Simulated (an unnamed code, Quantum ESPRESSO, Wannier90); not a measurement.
# zigzag Na chain, bond 3.30 Å, width 1.6 Å: Wannier functions and conductance, part 2 of 5

How many channels does the wire offer, and does a small Wannier basis get them right? The wire: zigzag Na chain, bond 3.30 Å, width 1.6 Å.

Quantum ESPRESSO 7.5 and Wannier90 3.1.0; plane-wave DFT, PBE, GBRV ultrasoft pseudopotentials; cross-check by the unnamed code with PAW datasets.

So far. Step 2 (SCF with pw.x): The run needed 9 iterations to bring the estimated error under 1e-07 Ry; the largest force on any atom, held or free, is 0.10 eV/Å.

## Step 4: Neighbour list from wannier90 -pp

Level of this step: maximally localised Wannier functions and ballistic conductance; plane-wave DFT, PBE, GBRV ultrasoft pseudopotentials (Wannier90).

The .win file sets projections and windows: states in the frozen window are kept exactly, the outer window gives room to disentangle.

Contents of wan.win:

```
num_wann = 2
num_bands = 17
num_iter = 200
num_print_cycles = 20
conv_tol = 1e-8
conv_window = 5
guiding_centres = true
dis_num_iter = 1500
dis_conv_tol = 1e-8
dis_win_min = -12.9627
dis_win_max = 7.0373
dis_froz_max = -0.4627
search_shells = 120
fermi_energy = -1.9627

transport = true
transport_mode = bulk
one_dim_axis = z
dist_cutoff = 17.22
dist_cutoff_mode = one_dim
tran_win_min = -4.0
tran_win_max = 2.0
tran_energy_step = 0.02

bands_plot = true
bands_num_points = 96
begin kpoint_path
G 0.0 0.0 0.0 Z 0.0 0.0 0.5
end kpoint_path

begin projections
Na:s
end projections

begin unit_cell_cart
ang
  9.0000000000 0.0000000000 0.0000000000
  0.0000000000 8.0000000000 0.0000000000
  0.0000000000 0.0000000000 5.7723478759
end unit_cell_cart

begin atoms_frac
  Na -0.0888888889 0.0000000000 0.0000000000
  Na 0.0888888889 0.0000000000 0.5000000000
end atoms_frac

mp_grid = 1 1 6
begin kpoints
  0.0 0.0 0.0000000000
  0.0 0.0 0.1666666667
  0.0 0.0 0.3333333333
  0.0 0.0 0.5000000000
  0.0 0.0 0.6666666667
  0.0 0.0 0.8333333333
end kpoints
```

Launch:

```console
$ OMP_NUM_THREADS=1 wannier90.x -pp wan > wan.pp.log
```

Log:

```text
+---------------------------------------------------+
             |                                                   |
             |                   WANNIER90                       |
             |                                                   |
             +---------------------------------------------------+
             |                                                   |
             |        Welcome to the Maximally-Localized         |
             |        Generalized Wannier Functions code         |
             |                             |
             |                                                   |
             |                                                   |
             |  Wannier90 Developer Group:                       |
             |    Giovanni Pizzi    (EPFL)                       |
             |    Valerio Vitale    (Cambridge)                  |
             |    David Vanderbilt  (Rutgers University)         |
             |    Nicola Marzari    (EPFL)                       |
             |    Ivo Souza         (Universidad del Pais Vasco) |
             |    Arash A. Mostofi  (Imperial College London)    |
             |    Jonathan R. Yates (University of Oxford)       |
             |                                                   |
             |  For the full list of Wannier90 3.x authors,      |
             |  please check the code documentation and the      |
             |  README on the GitHub page of the code            |
             |                                                   |
             |                                                   |
             |  Please cite                                      |
             |                                                   |
             |  [ref] "Wannier90 as a community code:            |
             |        new features and applications",            |
             |        G. Pizzi et al., J. Phys. Cond. Matt. 32,  |
             |        165902 (2020).                             |
             |            |
             |                                                   |
             |  in any publications arising from the use of      |
             |  this code. For the method please cite            |
             |                                                   |
             |  [ref] "Maximally Localized Generalised Wannier   |
             |         Functions for Composite Energy Bands"     |
             |         N. Marzari and D. Vanderbilt              |
             |         Phys. Rev. B 56 12847 (1997)              |
             |                                                   |
             |  [ref] "Maximally Localized Wannier Functions     |
             |         for Entangled Energy Bands"               |
             |         I. Souza, N. Marzari and D. Vanderbilt    |
             |         Phys. Rev. B 65 035109 (2001)             |
             |                                                   |
             |                                                   |
             | Copyright (c) 1996-2020                           |
             |        The Wannier90 Developer Group and          |
             |        individual contributors                    |
             |                                                   |
             |      Release: 3.1.0        5th March    2020      |
             |                                                   |
             | This program is free software; you can            |
             | redistribute it and/or modify it under the terms  |
             | of the GNU General Public License as published by |
             | the Free Software Foundation; either version 2 of |
             | the License, or (at your option) any later version|
             |                                                   |
             | This program is distributed in the hope that it   |
             | will be useful, but WITHOUT ANY WARRANTY; without |
             | even the implied warranty of MERCHANTABILITY or   |
             | FITNESS FOR A PARTICULAR PURPOSE. See the GNU     |
             | General Public License for more details.          |
             |                                                   |
             | You should have received a copy of the GNU General|
             | Public License along with this program; if not,   |
             | write to the Free Software Foundation, Inc.,      |
             | 675 Mass Ave, Cambridge, MA 02139, USA.           |
             |                                                   |
             +---------------------------------------------------+
[date or host left out]
             +---------------------------------------------------+

 ******************************************************************************
 * -> Using CODATA 2006 constant values                                       *
 *    (                      *
 * -> Using Bohr value from CODATA                                            *
 ******************************************************************************

 Running in serial (with parallel executable)

                                    ------
                                    SYSTEM
                                    ------

                              Lattice Vectors (Ang)
                    a_1     9.000000   0.000000   0.000000
                    a_2     0.000000   8.000000   0.000000
                    a_3     0.000000   0.000000   5.772348

                   Unit Cell Volume:     415.60905  (Ang^3)

                        Reciprocal-Space Vectors (Ang^-1)
                    b_1     0.698132   0.000000   0.000000
                    b_2     0.000000   0.785398   0.000000
                    b_3     0.000000   0.000000   1.088497

 *----------------------------------------------------------------------------*
 |   Site       Fractional Coordinate          Cartesian Coordinate (Ang)     |
 +----------------------------------------------------------------------------+
 | Na   1  -0.08889   0.00000   0.00000   |   -0.80000   0.00000   0.00000    |
 | Na   2   0.08889   0.00000   0.50000   |    0.80000   0.00000   2.88617    |
 *----------------------------------------------------------------------------*
                                ------------
                                K-POINT GRID
                                ------------

             Grid size =  1 x  1 x  6      Total points =    6

 *---------------------------------- MAIN ------------------------------------*
 |  Number of Wannier Functions               :                 2             |
[...]
|  Use phases for initial projections        :                 F             |
 |  Iterations before starting guiding centres:                 0             |
 |  Iterations between using guiding centres  :                 1             |
 *----------------------------------------------------------------------------*
 *------------------------------- DISENTANGLE --------------------------------*
 |  Using band disentanglement                :                 T             |
 |  Total number of iterations                :              1500             |
 |  Mixing ratio                              :             0.500             |
 |  Convergence tolerence                     :         1.000E-08             |
 |  Convergence window                        :                 3             |
 *----------------------------------------------------------------------------*
 *-------------------------------- PLOTTING ----------------------------------*
 |  Plotting interpolated bandstructure       :                 T             |
 |   Number of K-path sections                :                 1             |
 |   Divisions along first K-path section     :                96             |
 |   Output format                            :           gnuplot             |
 |   Output mode                              :               s-k             |
 *----------------------------------------------------------------------------*
 |   K-space path sections:                                                   |
 |    From: G       0.000  0.000  0.000     To: Z       0.000  0.000  0.500   |
 *----------------------------------------------------------------------------*
 *------------------------------- TRANSPORT ----------------------------------*
 |  Transport mode                            :              bulk             |
 |   Hamiltonian from external files          :                 F             |
 |   System extended in                       :                 z             |
 |   Centre of the unit cell to which WF are translated (fract. coords):      |
 |                                       0.000000,    0.000000,    0.000000   |
 |  Fermi energy (eV)                         :            -1.963             |
 *----------------------------------------------------------------------------*

 *---------------------------------- K-MESH ----------------------------------*
 +----------------------------------------------------------------------------+
 |                    Distance to Nearest-Neighbour Shells                    |
 |                    ------------------------------------                    |
 |          Shell             Distance (Ang^-1)          Multiplicity         |
 |          -----             -----------------          ------------         |
 |             1                   0.181416                      2            |
 |             2                   0.362832                      2            |
 |             3                   0.544249                      2            |
 |             4                   0.698132                      2            |
 |             5                   0.721318                      4            |
 |             6                   0.725665                      2            |
 |             7                   0.785398                      2            |
 |             8                   0.786788                      4            |
 |             9                   0.806078                      4            |
 |            10                   0.865158                      4            |
 |            11                   0.885209                      4            |
 |            12                   0.907081                      2            |
 |            13                   0.955540                      4            |
 |            14                   1.006964                      4            |
 |            15                   1.050827                      4            |
 |            16                   1.066372                      8            |
[...]
|           113                   2.370791                      8            |
 |           114                   2.383967                      4            |
 |           115                   2.399705                      4            |
 |           116                   2.413739                      8            |
 |           117                   2.417342                      8            |
 |           118                   2.418235                      4            |
 |           119                   2.420245                      8            |
 |           120                   2.435546                      4            |
 +----------------------------------------------------------------------------+
 | The b-vectors are chosen automatically                                     |
 | SVD found small singular value, Rejecting this shell and trying the next   |
 | The following shells are used:   1,  4,  7                                 |
 +----------------------------------------------------------------------------+
 |                        Shell   # Nearest-Neighbours                        |
 |                        -----   --------------------                        |
 |                          1               2                                 |
 |                          4               2                                 |
 |                          7               2                                 |
 +----------------------------------------------------------------------------+
 | Completeness relation is fully satisfied [Eq. (B1), PRB 56, 12847 (1997)]  |
 +----------------------------------------------------------------------------+
 |                  b_k Vectors (Ang^-1) and Weights (Ang^2)                  |
 |                  ----------------------------------------                  |
 |            No.         b_k(x)      b_k(y)      b_k(z)        w_b           |
 |            ---        --------------------------------     --------        |
 |             1         0.000000    0.000000    0.181416    15.192098        |
 |             2         0.000000    0.000000   -0.181416    15.192098        |
 |             3         0.698132    0.000000    0.000000     1.025877        |
 |             4        -0.698132    0.000000    0.000000     1.025877        |
 |             5         0.000000    0.785398    0.000000     0.810569        |
 |             6         0.000000   -0.785398    0.000000     0.810569        |
 +----------------------------------------------------------------------------+
 |                           b_k Directions (Ang^-1)                          |
 |                           -----------------------                          |
 |            No.           x           y           z                         |
 |            ---        --------------------------------                     |
 |             1         0.000000    0.000000    0.181416                     |
 |             2         0.698132    0.000000    0.000000                     |
 |             3         0.000000    0.785398    0.000000                     |
 +----------------------------------------------------------------------------+

 *============================================================================*

 Starting a new Wannier90 calculation ...

 Exiting... wan.nnkp written.
```

Hardware: 1 MPI rank of Arm Neoverse V2, shared host.

## Step 5: Overlaps and projections

pw2wannier90.x computes the overlaps between neighbouring k-points and the projections.

Contents of wan.p2w.in:

```
&inputpp
  prefix = 'nscf'
  outdir = './out'
  seedname = 'wan'
  write_mmn = .true.
  write_amn = .true.
  write_unk = .false.
/
```

Launch:

```console
$ OMP_NUM_THREADS=1 mpirun -n 2 pw2wannier90.x -in wan.p2w.in > wan.p2w.out
```

Log:

```text
[banner, memory and clock lines left out]
Program PW2WANNIER v.7.5 starts

          URL

     Reading nscf_save data

     ./out/nscf.save/

     IMPORTANT: XC functional enforced from input :
     Exchange-correlation= PBE
                           (   1   4   3   4   0   0   0)
     Any further DFT definition will be discarded
     Please, verify this is what you really want

     Reading collected, re-writing distributed wavefunctions

      Spin CASE ( default = unpolarized )

  Wannier mode is: standalone

  -----------------
  *** Reading nnkp
  -----------------

  Checking info from wannier.nnkp file

  - Real lattice is ok
  - Reciprocal lattice is ok
  - K-points are ok
  - Number of wannier functions is ok (  2)
  - All guiding functions are given

  Projections:
   -0.088890    0.000000    0.000000  0  1  1    1.000000
    0.088890    0.000000    0.320686  0  1  1    1.000000

  Reading data about k-point neighbours

  All neighbours are found

  Opening pp-files

  *** Compute  A projections

  Number of local k points =        6
       1       2       3       4       5       6
  AMN calculated

  ---------------
  *** Compute  M
  ---------------

  Number of local k points =        6
       1       2       3       4       5       6
  MMN calculated

  *** Orbital terms are not computed

  *** SHC terms are not computed

  ----------------
  *** Write bands
  ----------------

  *** Plot info is not printed

  *** Parity info is not printed

  ------------
  *** Stop pp
  ------------

     Internal routines:
```

(Continued in part 3 of 5.)

[Logs are printed without paths, hosts, clocks, repeated set-up lines and the standing remarks that a program may print on its own settings, such as how far it seeks lower states.]

[Hosts, paths, dates, database ids (printed as entryN), source tags and the programs' standing remarks are cut or masked in the printed files.]

[Maps of the electrostatic potential energy from the unnamed code leave out the sawtooth potential of an applied field or a dipole correction, so their vacuum need not be flat; planar profiles and work functions include it.]
